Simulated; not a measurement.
# From PBE to G0W0: LaBi (honeycomb monolayer)

How far does one-shot GW move the PBE gap of LaBi (honeycomb monolayer)?

Method: PBE, then G0W0 on it, plane waves, PAW.

This is a report of a sequence of runs, with most program output left out.

In doubt: masses and optical values from hybrid runs of this build are listed as unsure (in some of the runs), which bears on the screening that GW takes from such a start.

### Step 1. The structure

The cell holds 2 atoms: 1 La and 1 Bi. Cell: a = 5.650 Å, b = 5.650 Å, c = 28.000 Å, α = 90.0°, β = 90.0°, γ = 120.0°. Vacuum lies along c.

The start is a generated structure, not a measured one. Spin-orbit coupling is left out unless a step names it. The default PAW set here is soft_2. Its files were made with PBE. The Coulomb interaction is cut off across the vacuum.

### Step 2. Relaxation

The structure is relaxed first.

This step: DFT, PBE, plane waves, PAW.

input.yaml

```yaml
crystal:
  lattice:
    - [5.6504493963, 0.0, 0.0]
    - [-2.8252246982, 4.89343272, 0.0]
    - [0.0, 0.0, 28.0]
  atoms:
    - { symbol: La, position: [0.3333333333, 0.6666666667, 0.4928571429] }
    - { symbol: Bi, position: [0.6666666667, 0.3333333333, 0.5071428571] }
  periodic: [true, true, false]
kpoints:
  mp_grid: { grid: [6, 6, 1] }
hamiltonian:
  xc: pbe
scf:
  occupations: { method: fermi_dirac, width: 0.02 }
relax:
  f_tol: 0.01
  max_steps: 100
  cell: {}
output:
  write_density: true
  write_potential: true
  elf: true
  volumetric_format: npy
```

The run is started by

```
dft run input.yaml --threads 4 --pin off --max-ram 13824MiB --backend cpu --events-out ev --progress --plain --runs-dir out
```

Wall time 17 s (4 threads of Arm Neoverse V1, shared host); peak memory 0.91 GiB; 61 s of CPU time.

Relaxation path:

```tsv
step	energy less that of the first step (eV)	largest force component (eV/Å)	volume (Å³)
1	0.0000	0.2967	774.20
2	-0.1626	0.0478	737.02
3	-0.1743	0.0296	731.37
4	-0.1948	0.0011	708.48
5*	-0.1942	0.0011	708.48
```

Relaxation steps marked * repeat the geometry before them on a plane-wave basis chosen anew for their cell, so energy and pressure can jump there.

The run keeps the 6 symmetry operations that it works with, so distortions that break them were not tested.

```tsv
cell as run	before	after	change
a (Å)	5.650	5.405	-4.3 %
b (Å)	5.650	5.405	-4.3 %
```

The atoms that moved most (Å, along periodic axes as changes of fractional coordinates times the final cell, across vacuum about the mean position):

```tsv
atom	dx	dy	dz	length
La1	0.000	0.000	0.190	0.190
Bi2	0.000	0.000	-0.190	0.190
```

The relaxed structure:

```cif
data_structure
_symmetry_space_group_name_H-M 'P 1'
_symmetry_Int_Tables_number 1
_cell_length_a 5.4053
_cell_length_b 5.4053
_cell_length_c 28.0000
_cell_angle_alpha 90.000
_cell_angle_beta 90.000
_cell_angle_gamma 120.000
_cell_volume 708.48
loop_
_atom_site_label
_atom_site_type_symbol
_atom_site_fract_x
_atom_site_fract_y
_atom_site_fract_z
_atom_site_occupancy
La1 La 0.33333 0.66667 0.49965 1
Bi2 Bi 0.66667 0.33333 0.50035 1
```

The program's warnings for this run: xc potential rough in thin density.

### Step 3. The PBE band structure

Levels along a band path and on the mesh show where this functional puts the band edges.

The cell differs from the one that the last finished run ended in (c 28.000 → 23.200 Å).

input.yaml

```yaml
crystal:
  lattice:
    - [5.4052815204, 0.0, 0.0]
    - [-2.7026407602, 4.6811111113, 0.0]
    - [0.0, 0.0, 23.2]
  atoms:
    - { symbol: La, position: [0.3333333333, 0.6666666667, 0.4995783289] }
    - { symbol: Bi, position: [0.6666666667, 0.3333333333, 0.5004216711] }
  periodic: [true, true, false]
kpoints:
  mp_grid: { grid: [3, 3, 1] }
  band_path:
    path:
      - [0, 0, 0]
      - [0.5, 0, 0]
      - [0.3333333333333, 0.3333333333333, 0]
      - [0, 0, 0]
    npoints: 10
hamiltonian:
  xc: pbe
scf:
  occupations: { method: fermi_dirac, width: 0.02 }
  n_extra_bands: 4
output:
  eigenvalues: true
  forces: true
  stress: true
  write_density: true
  write_potential: true
  elf: true
  volumetric_format: npy
```

It took 5.2 s on 4 threads; peak memory 0.75 GiB; 18 s of CPU time.

This step gave:

| Quantity | Value |
| --- | --- |
| filled bands | 13 |
| gap | 1.267 eV |
| valence top at | k = (0.433, 0.133, 0.000) |
| conduction bottom at | Γ |
| least direct gap | 1.411 eV |
| cell height | 23.2 Å |
| thickness between outer atoms | 0.01957 Å |
| ionisation potential (top face) | 4.034 eV |
| electron affinity (top face) | 2.767 eV |

Over mesh and path the gap is 1.267 eV, from k = (0.433, 0.133, 0.000) to k = Γ. The least direct gap found is 1.411 eV, at k = Γ. On the 3×3×1 mesh alone the same run gives 1.284 eV, so that mesh misses an edge of PBE: 1.284 − 1.267 = +0.017 eV. The program's warnings for this run: xc potential rough in thin density.

Electronic bands along the path, in eV, zero at the top of the highest nominally filled band:

```tsv
point	band 10	band 11	band 12	band 13	band 14	band 15	band 16	band 17
Γ	-9.18	-0.97	-0.97	-0.14	1.27	1.70	1.70	1.70
halfway	-9.00	-1.16	-0.56	-0.31	1.54	1.66	1.68	1.70
M	-8.82	-1.16	-0.44	0.00	1.65	1.68	1.70	1.71
halfway	-8.79	-1.09	-0.44	0.00	1.64	1.65	1.68	1.68
K	-8.77	-1.00	-0.44	-0.02	1.57	1.58	1.66	1.68
halfway	-8.95	-1.17	-0.45	-0.34	1.59	1.66	1.68	1.70
Γ	-9.18	-0.97	-0.97	-0.14	1.27	1.70	1.70	1.70
```

Valence density in the ca plane at fractional y = 0.333, with atoms of Bi within 0.2 Å of it. It is the smooth field of the valence electrons, not physical close to the nuclei.

Values in e/Å³, 8 rows by 16 columns, each cell a mean:
```
0.0 0.0 0.0 0.0 0.0 0.0 0.0 0.2 0.3 0.1 0.0 0.0 0.0 0.0 0.0 0.0
0.0 0.0 0.0 0.0 0.0 0.0 0.1 1.1 2.1 0.2 0.0 0.0 0.0 0.0 0.0 0.0
0.0 0.0 0.0 0.0 0.0 0.0 0.1 2.8 5.4 0.4 0.0 0.0 0.0 0.0 0.0 0.0
0.0 0.0 0.0 0.0 0.0 0.0 0.1 1.2 2.4 0.2 0.0 0.0 0.0 0.0 0.0 0.0
0.0 0.0 0.0 0.0 0.0 0.0 0.0 0.2 0.3 0.1 0.0 0.0 0.0 0.0 0.0 0.0
0.0 0.0 0.0 0.0 0.0 0.0 0.0 0.1 0.1 0.0 0.0 0.0 0.0 0.0 0.0 0.0
0.0 0.0 0.0 0.0 0.0 0.0 0.0 0.1 0.1 0.0 0.0 0.0 0.0 0.0 0.0 0.0
0.0 0.0 0.0 0.0 0.0 0.0 0.0 0.1 0.1 0.0 0.0 0.0 0.0 0.0 0.0 0.0
```
Columns run along c (16.0 Å, from fractional 0.16 to 0.84 of the cell), rows up along a (5.4 Å). Atoms in or near the plane, at fractional coordinates: Bi at (0.50, 0.67).

ELF in the ca plane at fractional y = 0.333, with atoms of Bi within 0.2 Å of it. It is the smooth field of the valence electrons, not physical close to the nuclei.

Ten even steps from '0' (0.00) to '9' (0.63), each cell a mean:
```
00000000000001246889988899986421000000000000
00000000000002357999877789997532000000000000
00000000000012457898765678987542100000000000
00000000000012457887631267887542100000000000
00000000000012457886522156887542100000000000
00000000000012457887632367887542100000000000
00000000000012457998766678997542100000000000
00000000000001357999987899997531000000000000
00000000000001235788888888876421000000000000
00000000000000012333333333332100000000000000
00000000000000000000111110000000000000000000
00000000000000000000011100000000000000000000
00000000000000000000111111000000000000000000
00000000000000012344444444443100000000000000
```
Columns run along c (16.0 Å, from fractional 0.16 to 0.84 of the cell), rows up along a (5.4 Å). Atoms in or near the plane, at fractional coordinates: Bi at (0.50, 0.67).

### Step 4. The quasiparticle correction

G0W0 replaces the xc potential by a self-energy built once from the orbitals of the start. Levels are corrected in the window of bands that the input names, at points of the mesh.

This step: G0W0 on PBE, plane waves, PAW.

input.yaml, the sections that differ from step 3:

```yaml
kpoints:
  mp_grid: { grid: [3, 3, 1] }
scf:
  occupations: { method: fixed }
  convergence: { dr2_threshold: 1.0e-10 }
gw:
  n_empty_bands: 780
  ecut_chi: 70.0
  qp_bands: [v2, c2]
  qp_kpoints: band_edges
  screening: { model: contour_deformation }
# crystal, hamiltonian: as in step 3
# output: removed
```

Run time: 5 min. Hardware: 4 threads; peak memory 8.5 GiB; 19 min of CPU time.

Numbers from this step:

```yaml
bands_summed: 793
plane_waves_in_the_screening_matrix: 799
q_points_in_the_mesh: 9
g0w0_gap_over_the_corrected_points: 2.703 eV
k_of_the_valence_top: 0.3333, 0.3333, 0
k_of_the_conduction_bottom: 0, 0, 0
starting_gap_on_the_mesh: 1.284 eV
z_at_the_valence_top: 0.7085
z_at_the_conduction_bottom: 0.6966
least_direct_g0w0_gap_over_the_corrected_points: 2.853 eV
```

Over all 3 irreducible mesh points the G0W0 gap is 2.703 eV, from k = (0.333, 0.333, 0.000) to k = Γ. The PBE gap of this run on the mesh is 1.284 eV. The two states that bound the G0W0 gap lie that far apart at the start, so the correction of the gap is 2.703 − 1.284 = +1.419 eV. The program marks 3 of the 12 corrected levels as in doubt (Z under floor, energies apart, Σc rises), neither edge state among them.

Labels follow the order of the start: v1 is the top filled band, c1 the lowest empty one; levels that stay degenerate share a row, the window can cut a multiplet, doubted levels are not marked in this list, bands outside the window were not corrected, and the list may be a part of the corrected levels. The levels before and after the correction (eV, zero at the valence-band top of each column):

```tsv
	conduction bottom	valence top
Kohn-Sham	1.28	0.00
G0W0	2.70	0.00
```

```tsv
	level	occupation	energy (eV)
Kohn-Sham	Γ v2	2	-0.951
Kohn-Sham	Γ v1	2	-0.128
Kohn-Sham	Γ c1	0	1.284
Kohn-Sham	Γ c2	0	1.713
Kohn-Sham	(0.333 0.333 0) v2	2	-0.422
Kohn-Sham	(0.333 0.333 0) v1	2	0.000
Kohn-Sham	(0.333 0.333 0) c1	0	1.583
Kohn-Sham	(0.333 0.333 0) c2	0	1.602
G0W0	Γ v2	2	-0.918
G0W0	Γ v1	2	-0.150
G0W0	Γ c1	0	2.703
G0W0	Γ c2	0	4.164
G0W0	(0.333 0.333 0) v2	2	-0.443
G0W0	(0.333 0.333 0) v1	2	0.000
G0W0	(0.333 0.333 0) c1	0	2.978
G0W0	(0.333 0.333 0) c2	0	3.043
```

The parts of the quasiparticle energy for the two states that bound the G0W0 gap, in eV on the run's own scale (QP = start + Σx + Σc − Vxc, with Σc at the quasiparticle energy):

```tsv
edge	k	band	start	Σx	Σc	Vxc	Z	QP
valence top	(0.333, 0.333, 0.000)	13	−4.022	−13.575	0.883	−12.024	0.709	−4.691
conduction bottom	Γ	14	−2.738	−5.383	−4.030	−10.163	0.697	−1.988
```

### Step 5. Spin-orbit coupling

This run has two-component orbitals with spin-orbit coupling.

This step: DFT, PBE with spin-orbit coupling, plane waves, PAW.

input.yaml, the sections that differ from step 4:

```yaml
kpoints:
  mp_grid: { grid: [6, 6, 1] }
  band_path:
    path:
      - [0, 0, 0]
      - [0.5, 0, 0]
      - [0.3333333333333, 0.3333333333333, 0]
      - [0, 0, 0]
    npoints: 10
scf:
  occupations: { method: fermi_dirac, width: 0.02 }
  n_extra_bands: 8
magnetization:
  noncollinear: true
  spin_orbit: true
output:
  eigenvalues: true
  forces: true
  stress: true
# crystal, hamiltonian: as in step 4
# gw: removed
```

Elapsed: 40 s, on 4 threads; peak memory 2.2 GiB.

Numbers from this step:

| Quantity | Value |
| --- | --- |
| filled bands | 26 |
| gap | 1.007 eV |
| valence top at | K |
| conduction bottom at | Γ |
| least direct gap | 1.256 eV |
| cell height | 23.2 Å |
| thickness between outer atoms | 0.01957 Å |
| ionisation potential (top face) | 3.762 eV |
| electron affinity (top face) | 2.755 eV |

Over mesh and path the gap is 1.007 eV, from k = (0.333, 0.333, 0.000) to k = Γ. The least direct gap found is 1.256 eV, at k = Γ. PBE+SOC against PBE: 1.007 − 1.267 = −0.260 eV. The runs also differ in mesh (3×3×1 and 6×6×1), and the valence top lies at another k point, so how much of this comes from spin-orbit coupling alone is not known.

### Step 6. The runs together

Each gap is the least one over the points named; times are wall times on shared hosts, not benchmarks. A G0W0 time includes the run's own self-consistent start. Rows marked * are further runs, not shown as steps, whose inputs differ from the G0W0 step on the same start in the columns given; solver thresholds can differ too.

```tsv
level	mesh	files, cutoff	bands summed, screening	points	gap (eV)	valence top	conduction bottom	least direct gap (eV)	time
PBE	3×3×1	soft_2 PAW, 420 eV	-	mesh and path	1.267	(0.433, 0.133, 0.000)	Γ	1.411	5.2 s
PBE+SOC	6×6×1	soft_2 PAW, 420 eV	-	mesh and path	1.007	(0.333, 0.333, 0.000)	Γ	1.256	40 s
G0W0@PBE*	3×3×1	soft_2 PAW, 420 eV	141, 21 eV	all 3 irreducible mesh points	2.551	(0.333, 0.333, 0.000)	Γ	2.776	13 s
G0W0@PBE*	3×3×1	soft_2 PAW, 420 eV	375, 42 eV	all 3 irreducible mesh points	2.627	(0.333, 0.333, 0.000)	Γ	2.816	62 s
G0W0@PBE	3×3×1	soft_2 PAW, 420 eV	793, 70 eV	all 3 irreducible mesh points	2.703	(0.333, 0.333, 0.000)	Γ	2.853	5 min
G0W0@PBE*	3×3×1	soft_2 PAW, 420 eV	1447, 105 eV	all 3 irreducible mesh points	2.753	(0.333, 0.333, 0.000)	Γ	2.878	14 min
G0W0@PBE*	6×6×1	soft_2 PAW, 420 eV	375, 42 eV	all 7 irreducible mesh points	2.277	(0.000, -0.500, 0.000)	Γ	2.789	3.4 min
```

### Step 7. Outcome

| Item | Value |
| --- | --- |
| PBE gap over mesh and path | 1.267 eV, from k = (0.433, 0.133, 0.000) to k = Γ |
| G0W0@PBE gap over all 3 irreducible mesh points | 2.703 eV, from k = (0.333, 0.333, 0.000) to k = Γ |
| PBE+SOC gap over mesh and path | 1.007 eV |
| GW settings | 3×3×1 mesh, 780 empty bands, screening to 70 eV |
| known limits | finite bands, screening cutoff and k mesh; no spin-orbit coupling in G0W0; screening cutoff under 40 eV in some runs |

Over all 3 irreducible mesh points the G0W0 gap is 2.703 eV, from k = (0.333, 0.333, 0.000) to k = Γ. The PBE gap of this run on the mesh is 1.284 eV. The two states that bound the G0W0 gap lie that far apart at the start, so the correction of the gap is 2.703 − 1.284 = +1.419 eV. The valence state moves by −4.691 − (−4.022) = −0.669 eV and the conduction state by −1.988 − (−2.738) = +0.750 eV, on the run's own scale; with 141 bands the edge states move by −0.242 and +1.025 eV, so the split between the edges depends on the bands and cutoff. Over mesh and path, PBE puts the valence top at k = (0.433, 0.133, 0.000), where no G0W0 correction was computed. The G0W0 gap over the whole zone is therefore not known from this run; at its settings it can only be equal to or under the 2.703 eV found, and no correction is carried over from another point. For the start itself the gap is 1.267 eV over mesh and path and 1.284 eV on the mesh of the G0W0 run. From 141 bands and 21 eV to 1447 bands and 105 eV the gap moves by 2.753 − 2.551 = +0.202 eV (rung by rung 2.551, 2.627, 2.703, 2.753 eV); bands and screening cutoff rise together, so their parts are not told apart. A line in one over the bands through the two highest rungs gives 2.753 + (2.753 − 2.703) × 793 / (1447 − 793) = 2.814 eV, and through the pair below 2.703 + (2.703 − 2.627) × 375 / (793 − 375) = 2.771 eV. The two differ by 0.043 eV, not under the 0.030 eV asked, so the law does not hold well over these rungs and the limit is not known. With the 6×6×1 mesh in place of the 3×3×1 mesh and all else as in the G0W0@PBE row with 375 bands, the gap differs by 2.277 − 2.627 = −0.350 eV, and that of the start by 1.267 − 1.284 = −0.017 eV; an edge lies at another k point, so this need not be the shift of one pair of states. G0W0 on other starts in this series, not shown as steps and not all at these settings: 2.716 eV on HSE06 (3×3×1, soft_2 PAW, 375 bands, 42 eV). PBE+SOC against PBE: 1.007 − 1.267 = −0.260 eV. The runs also differ in mesh (3×3×1 and 6×6×1), and the valence top lies at another k point, so how much of this comes from spin-orbit coupling alone is not known. What spin-orbit coupling does to the G0W0 levels was not computed, so no sum with the G0W0 gap is formed. For the G0W0 step: the program marks 3 of the 12 corrected levels as in doubt (Z under floor, energies apart, Σc rises), neither edge state among them. The G0W0 runs are scalar-relativistic. The cell holds La; where the f levels lie against the gap was not analysed here. G0W0 is shown with one set of atomic data (soft_2 PAW), so the error from the files is not known here. A screening cutoff under 40 eV is crude: G0W0@PBE with 141 bands at 21 eV.

[Paths, hosts, dates, memory and timing lines, banners, echoed tables and standing remarks are left out of the program output.]

[Logs are printed without paths, hosts, clocks, repeated set-up lines and the standing remarks that a program may print on its own settings, such as how far it seeks lower states.]

[Runs of the session that timed out or met a known fault of the program may be left out.]

[Cells called generated may have been cut or substituted from an entry of the Crystallography Open Database or the Materials Project.]

[Hosts, paths, dates, database ids (printed as entryN), source tags and the programs' standing remarks are cut or masked in the printed files.]
